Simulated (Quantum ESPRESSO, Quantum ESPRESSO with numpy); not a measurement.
Records of electronic-structure calculations.

### What limits the mobility in CsH (invented, h-BN type)

The structure is hexagonal, space group P6_3/mmc (No. 194). The conventional cell has a = 5.092 Å, b = 5.092 Å, c = 6.077 Å, α = 90.00°, β = 90.00°, γ = 120.00°. Nearest to Cs lie 5 H at 2.94 to 3.04 Å. Nearest to H lie 5 Cs at 2.94 to 3.04 Å. Farther neighbours are not listed.

```yaml
method: DFT LDA, scalar-relativistic, plane waves, PseudoDojo stringent norm-conserving pseudopotentials
program: Quantum ESPRESSO 7.5 and Quantum ESPRESSO with numpy post-processing
settings_of_one_run: cutoff 74 Ry, 6×6×4 k-mesh, fixed occupations, acoustic sum rule “simple”, q direction (0, 0, 1)
notes: The structure was built from a prototype and need not be the compound’s stable phase. The continuum model cannot tell whether a carrier traps itself on a few atoms, as holes do in many halides and oxides. Two models stand side by side: the polaron model dresses the carrier and counts polar modes alone, while the relaxation-time model keeps the bare mass and adds acoustic and impurity scattering, so their mobilities need not agree. Hellwarth’s formula also reads low where kT is well under the phonon energy, by about 3kT/2ħω. These are closed-form models on parabolic, isotropic bands, good for trends. They leave out intervalley, optical deformation and piezoelectric scattering, so where polar coupling is weak the mobilities can be several times too high, for holes up to ten times. Semilocal functionals usually give gaps that are too small, and light masses that are too light along with them. Spin–orbit coupling is left out, which can shift and split bands of the heavier elements. The structure was built on a prototype and is not known to exist; its stability against other structures was not tested.
electron_polaron: α = 2.98, binding 280 meV, Hellwarth mobility (polar modes) 7.35 cm²/Vs at 300 K
hole_polaron: α = 2.28, binding 212 meV, Hellwarth mobility (polar modes) 16 cm²/Vs at 300 K
electron_mobility_model_300_k_1e17_cm_minus3: 30.3 cm²/Vs
hole_mobility_model_300_k_1e17_cm_minus3: 61.6 cm²/Vs
froehlich_estimate_of_the_gap_shift: -471 meV, zero-point, weak-coupling estimate
```

The relaxation-time mobilities include in-scattering, computed again from the inputs after a first pass without it. Both carriers couple with intermediate strength, and form large polarons of raised mass.

Measured cost of this study's runs, whether or not they are used above (LDA, CsH, 4 atoms, cutoff 74 Ry), on shared hosts:

| program | run | k-mesh | dense mesh | hardware | runs | wall time |
| --- | --- | --- | --- | --- | --- | --- |
| Quantum ESPRESSO's pw.x | SCF | 6×6×2 | – | 4 MPI ranks of Arm Neoverse V2 | 1 | 11 s |
| Quantum ESPRESSO's pw.x | cell relaxation | 6×6×4 | – | 4 MPI ranks of Arm Neoverse V2 | 1 | 5.7 min |
| Quantum ESPRESSO's pw.x | SCF | 6×6×4 | – | 4 MPI ranks of Arm Neoverse V2 | 5 | 14 to 17 s each |
| Quantum ESPRESSO's pw.x | states at fixed density | 18×18×10 | 18×18×10 | 4 MPI ranks of Arm Neoverse V2 | 1 | 3.3 min |
| Quantum ESPRESSO's pw.x | bands at fixed density | – | – | 4 MPI ranks of Arm Neoverse V2 | 10 | 6.2 s to 1.7 min each |
| Quantum ESPRESSO's pw.x | relaxation of atoms | 6×6×4 | – | 4 MPI ranks of Arm Neoverse V2 | 2 | 1.9 to 2.1 min each |
| Quantum ESPRESSO's ph.x | phonons by linear response | 6×6×4 | – | 4 MPI ranks of Arm Neoverse V2 | 1 | 5.2 min |
| Quantum ESPRESSO's dynmat.x | zone-centre modes, IR and Raman | 6×6×4 | – | 1 thread of Arm Neoverse V2 | 3 | 0.47 s each |

Each time is that of one step. Some steps read the files of earlier runs, which need not all be listed here.

[Launcher and loader lines and one remark on files are left out of these logs.]

[Logs are printed without paths, hosts, clocks, repeated set-up lines and the standing remarks that a program may print on its own settings, such as how far it seeks lower states.]

[Hosts, paths, dates, database ids (printed as entryN), source tags and the programs' standing remarks are cut or masked in the printed files.]
